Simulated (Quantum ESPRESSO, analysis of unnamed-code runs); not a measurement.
# SiC (P6_3mc):V_Si (Si site 1), the line between charges 0/−1 (Quantum ESPRESSO), part 2 of 2

How strongly does a change of charge (0/−1) at V_Si (Si site 1) couple to the lattice of SiC (P6_3mc)? Model: a cell of 96 host atoms with 1 Si taken out.

Quantum ESPRESSO 7.5; Quantum ESPRESSO plane-wave DFT, PBE, GBRV 1.5 PBE potentials; two charge states of a defect supercell and the line between their minima.

So far: Set-up; Relaxation at charge 0.

**3. Relaxation at charge −1**

Level of this step: Quantum ESPRESSO plane-wave DFT, PBE, GBRV 1.5 PBE potentials; relaxation of all atoms of a defect supercell at fixed charge in a uniform background (Quantum ESPRESSO).

The state with one electron more starts from the ideal cell with other random displacements.

pw.in

```
&CONTROL
  calculation = 'relax'
  prefix = 'pwscf'
  outdir = './tmp'
  pseudo_dir = './pseudo'
  tprnfor = .true.
  disk_io = 'low'
  nstep = 90
  forc_conv_thr = 0.00047
  etot_conv_thr = 0.0001
/
&SYSTEM
  ibrav = 0
  nat = 95
  ntyp = 2
  ecutwfc = 45
  ecutrho = 360
  nbnd = 200
  occupations = 'smearing'
  smearing = 'fd'
  degauss = 0.00073499
  nspin = 2
  starting_magnetization(1) = 0.125
  starting_magnetization(2) = 0.125
  tot_magnetization = 3
  tot_charge = -1
  nosym = .true.
/
&ELECTRONS
  conv_thr = 1d-07
  electron_maxstep = 100
  mixing_beta = 0.3
/
&IONS
  ion_dynamics = 'bfgs'
/
ATOMIC_SPECIES
Si    28.0850 si_pbe_v1.uspp.F.UPF
C     12.0110 c_pbe_v1.2.uspp.F.UPF
CELL_PARAMETERS angstrom
   9.2789680292    5.3572145587    0.0000000000
  -9.2789680292    5.3572145587    0.0000000000
   0.0000000000    0.0000000000   10.1255594707
ATOMIC_POSITIONS angstrom
Si     0.0050164059   -0.0000833255    5.0842114164
Si    -1.5548233908    2.6727658248    5.0340255412
[... 42 atom lines left out ...]
C     -1.5491265001    4.4881584724    4.4247265908
[... 4 atom lines left out ...]
Si     3.0805800242    5.3526457431    5.0458735203
[... 16 atom lines left out ...]
C      1.5472399533    4.4929687301    4.4188520787
[... 10 atom lines left out ...]
Si    -1.5184936543    6.2480288074    7.5816288541
[... 8 atom lines left out ...]
C     -0.0063647591    5.3516105038    6.9446483064
[... 3 atom lines left out ...]
C     -0.0249690414    7.1498595539    4.4380815395
[... 3 atom lines left out ...]
C      0.0175420807    8.9438359946    9.5007024276
K_POINTS gamma
```

Started as:

```console
OMP_NUM_THREADS=1 mpirun -n 4 pw.x -in pw.in > pw.out
```

The log of the run:

```text
[shortened: banners, details of potentials and solvers, and blank lines are left out]
[banner, memory and clock lines left out]
     gamma-point specific algorithms are used
     one sub-group per band group will be used
     bravais-lattice index     =            0
     lattice parameter (alat)  =      20.2473  a.u.
     unit-cell volume          =    6793.3555 (a.u.)^3
     number of atoms/cell      =           95
     number of atomic types    =            2
     number of electrons       =       381.00 (up: 192.00, down: 189.00)
     number of Kohn-Sham states=          200
     kinetic-energy cutoff     =      45.0000  Ry
     charge density cutoff     =     360.0000  Ry
     scf convergence threshold =      1.0E-07
     mixing beta               =       0.3000
     number of iterations used =            8  plain     mixing
     energy convergence thresh.=      1.0E-04
     force convergence thresh. =      4.7E-04
     Exchange-correlation= SLA  PW   PBE  PBE
                           (   1   4   3   4   0   0   0)
     nstep                     =           90
     crystal axes: (cart. coord. in units of alat)
               a(1) = (   0.866025   0.500000   0.000000 )
               a(2) = (  -0.866025   0.500000   0.000000 )
               a(3) = (   0.000000   0.000000   0.945040 )
     PseudoPot. # 1 for Si read from file:
     si_pbe_v1.uspp.F.UPF
     Pseudo is Ultrasoft + core correction, Zval =  4.0
[...]
PseudoPot. # 2 for C  read from file:
     c_pbe_v1.2.uspp.F.UPF
     Pseudo is Ultrasoft + core correction, Zval =  4.0
     atomic species   valence    mass     pseudopotential
[...]
number of bfgs steps    =  10
     energy             old  =   -1002.7317849827 Ry
     energy             new  =   -1002.7318144429 Ry
     CASE: energy            _new < energy            _old
     new trust radius        =       0.0024383553 bohr
[...]
ATOMIC_POSITIONS (angstrom)
Si              -0.0028012215       -0.0092094707        5.0597427922
[...]
Self-consistent Calculation
     iteration #  1     ecut=    45.00 Ry     beta= 0.30
     total energy              =   -1002.73182825 Ry
     estimated scf accuracy    <       0.00000933 Ry
     total magnetization       =     3.00 Bohr mag/cell
[...]
iteration #  7     ecut=    45.00 Ry     beta= 0.30
[...]
k = 0.0000 0.0000 0.0000 ( 17331 PWs)   bands (ev):
    -6.2367  -5.0929  -5.0497  -4.9057  -4.8969  -4.8968  -4.8431  -4.8428
[...]
k = 0.0000 0.0000 0.0000 ( 17331 PWs)   bands (ev):
    -6.2138  -5.0751  -5.0152  -4.8954  -4.8844  -4.8843  -4.8067  -4.8063
[...]
the spin up/dw Fermi energies are    10.7625    9.5411 ev
!    total energy              =   -1002.73182900 Ry
     estimated scf accuracy    <          4.9E-10 Ry
[...]
total magnetization       =     3.00 Bohr mag/cell
     absolute magnetization    =     3.25 Bohr mag/cell
     convergence has been achieved in   7 iterations
     Forces acting on atoms (cartesian axes, Ry/au):
     atom    1 type  1   force =    -0.00015885    0.00009716   -0.00002451
[...]
Total force =     0.002149     Total SCF correction =     0.000022
[...]
bfgs converged in  12 scf cycles and  11 bfgs steps
[...]
End of BFGS Geometry Optimization
     Final energy             =   -1002.7318290011 Ry
[...]
ATOMIC_POSITIONS (angstrom)
Si              -0.0028012215       -0.0092094707        5.0597427922
```

Step by step:

```tsv
step	energy less that of the first step (eV)
0	0.0000
1	-0.9519
2	-1.1898
3	-1.2763
4	-1.3419
5	-1.3751
6	-1.3869
7	-1.3948
8	-1.3970
9	-1.3980
10	-1.3984
11	-1.3986
```

The atoms that moved most (Å):

```tsv
atom	dx	dy	dz	length
C45	-0.152	-0.112	-0.053	0.196
C87	0.003	0.003	0.194	0.194
C67	0.146	-0.116	-0.047	0.193
C91	0.022	0.169	-0.068	0.183
C15	0.007	-0.010	-0.041	0.042
C44	-0.004	0.024	-0.035	0.042
C42	-0.014	0.032	-0.022	0.041
C68	0.026	0.021	0.023	0.041
```

Levels next to the filling edge at the end (bands from 1, the run's own zero):

```tsv
spin	band	energy (eV)	filled by count
up	188	8.963	yes
up	189	8.963	yes
up	190	9.430	yes
up	191	9.448	yes
up	192	9.449	yes
up	193	11.379	no
up	194	11.380	no
up	195	11.497	no
up	196	11.582	no
up	197	11.583	no
down	185	8.485	yes
down	186	8.973	yes
down	187	9.010	yes
down	188	9.059	yes
down	189	9.059	yes
down	190	10.523	no
down	191	10.523	no
down	192	10.538	no
down	193	11.386	no
down	194	11.387	no
```

From the first step to the last the energy fell by 1.399 eV, and the largest move was 0.20 Å (C45 and 2 other atoms alike).

**4. Single points along the line**

The straight line between the two minima reduces the change of structure to one coordinate; points past both ends test how harmonic the wells are.

R(λ) = R₀ + λ (R₁ − R₀), centre of mass held: λ = 0 is the minimum of charge −1, λ = 1 that of charge 0. One of the runs, charge 0 at λ = 0:

pw.in

```
&CONTROL
  calculation = 'scf'
  prefix = 'pwscf'
  outdir = './tmp'
  pseudo_dir = './pseudo'
  tprnfor = .true.
  disk_io = 'low'
/
&SYSTEM
  ibrav = 0
  nat = 95
  ntyp = 2
  ecutwfc = 45
  ecutrho = 360
  nbnd = 199
  occupations = 'smearing'
  smearing = 'fd'
  degauss = 0.00073499
  nspin = 2
  starting_magnetization(1) = 0.125
  starting_magnetization(2) = 0.125
  tot_magnetization = 2
  nosym = .true.
/
&ELECTRONS
  conv_thr = 1d-07
  electron_maxstep = 100
  mixing_beta = 0.3
  startingpot = 'file'
  startingwfc = 'file'
/
ATOMIC_SPECIES
Si    28.0850 si_pbe_v1.uspp.F.UPF
C     12.0110 c_pbe_v1.2.uspp.F.UPF
CELL_PARAMETERS angstrom
   9.2789680292    5.3572145587    0.0000000000
  -9.2789680292    5.3572145587    0.0000000000
   0.0000000000    0.0000000000   10.1255594707
ATOMIC_POSITIONS angstrom
Si    -0.0028012215   -0.0092094707    5.0597427922
Si    -1.5386321632    2.6822805251    5.0648551020
[... 42 atom lines left out ...]
C     -1.7006566330    4.3759906958    4.3714158914
[... 4 atom lines left out ...]
Si     3.0801104057    5.3635564618    5.0643975608
[... 16 atom lines left out ...]
C      1.6936665088    4.3768172081    4.3716058441
[... 6 atom lines left out ...]
Si     1.5452449071    8.0236456931    5.0643339273
[... 12 atom lines left out ...]
C     -0.0029198002    5.3550233442    7.1381938241
[... 3 atom lines left out ...]
C     -0.0027250022    7.3184409250    4.3702611457
[... 3 atom lines left out ...]
C     -0.0036391419    8.9235278011    9.4953405638
K_POINTS gamma
```

The log of the run:

```text
[shortened: banners, details of potentials and solvers, and blank lines are left out]
[banner, memory and clock lines left out]
     gamma-point specific algorithms are used
     one sub-group per band group will be used
     bravais-lattice index     =            0
     lattice parameter (alat)  =      20.2473  a.u.
     unit-cell volume          =    6793.3555 (a.u.)^3
     number of atoms/cell      =           95
     number of atomic types    =            2
     number of electrons       =       380.00 (up: 191.00, down: 189.00)
     number of Kohn-Sham states=          199
     kinetic-energy cutoff     =      45.0000  Ry
     charge density cutoff     =     360.0000  Ry
     scf convergence threshold =      1.0E-07
     mixing beta               =       0.3000
     number of iterations used =            8  plain     mixing
     Exchange-correlation= SLA  PW   PBE  PBE
                           (   1   4   3   4   0   0   0)
     crystal axes: (cart. coord. in units of alat)
[...]
total energy              =   -1002.91805465 Ry
     estimated scf accuracy    <       1.45230784 Ry
     total magnetization       =     2.00 Bohr mag/cell
[...]
iteration # 15     ecut=    45.00 Ry     beta= 0.30
[...]
k = 0.0000 0.0000 0.0000 ( 17331 PWs)   bands (ev):
    -6.2078  -5.0715  -5.0314  -4.8625  -4.8624  -4.8407  -4.8387  -4.8386
[...]
k = 0.0000 0.0000 0.0000 ( 17331 PWs)   bands (ev):
    -6.1914  -5.0692  -5.0148  -4.8346  -4.8345  -4.8272  -4.8132  -4.8130
[...]
the spin up/dw Fermi energies are     9.4837    9.3441 ev
!    total energy              =   -1003.42919580 Ry
     estimated scf accuracy    <       0.00000005 Ry
[...]
total magnetization       =     2.00 Bohr mag/cell
     absolute magnetization    =     3.24 Bohr mag/cell
     convergence has been achieved in  15 iterations
     Forces acting on atoms (cartesian axes, Ry/au):
     atom    1 type  1   force =    -0.00016092    0.00039983    0.00199121
[...]
Total force =     0.083782     Total SCF correction =     0.000241
```

Energies over each state's relaxed minimum (eV):

```tsv
λ	Q (amu½ Å)	charge 0	charge −1
-0.5	-0.210	0.1603	0.0191
0	0.000	0.0716	0.0000
0.33	0.139	0.0322	0.0082
0.67	0.282	0.0078	0.0340
1	0.421	0.0000	0.0756
1.5	0.631	0.0180	0.1698
```

**5. Configuration-coordinate diagram**

Each curve is fitted by a parabola E = ½ Ω² Q² through its minimum; S = relaxation energy / ħΩ.

ΔQ = 0.421 amu½ Å, ΔR = 0.088 Å, modal mass 22.8 amu.

```tsv
state	ħΩ (meV)	relaxation energy (eV)	S	largest miss (meV)
charge 0	58.0	0.072	1.23	0.2
charge −1	59.7	0.076	1.27	0.3
```

**6. Outcome**

* ΔQ: 0.42 amu½ Å
* relaxation energy of charge 0: 0.07 eV
* relaxation energy of charge minus 1: 0.08 eV
* Huang–Rhys factor of charge minus 1: 1.3

The change of charge moves the atoms by ΔQ = 0.42 amu½ Å, and the cell's lattice takes up 0.07 eV (charge 0) and 0.08 eV (charge −1). From the minimum of charge −1 to that of charge 0 the largest moves are 0.02 to 0.03 Å, by 3 Si and 4 C atoms, 2.1 to 3.1 Å from the defect's centre. These are differences at fixed charge from uncorrected cell energies; ions beyond the cell can't answer, so in an ionic host they are too small. A state holds opposite spins on neighbouring atoms (absolute moment well over the net one), so it is no pure spin state, and other spins weren't tried. No level is placed here, since that needs the host's edges and a correction. Limits: one start from small random displacements, which can miss a deeper distorted minimum; one cell of 95 atoms at the zone centre, images 10.1 Å apart; that one point can miss the host's band edges, so a level near an edge may be bound by the sampling alone; PBE makes the gap too small and tends to spread out bound carriers.

[Logs are printed without paths, hosts, clocks, repeated set-up lines and the standing remarks that a program may print on its own settings, such as how far it seeks lower states.]

[Hosts, paths, dates, database ids (printed as entryN), source tags and the programs' standing remarks are cut or masked in the printed files.]
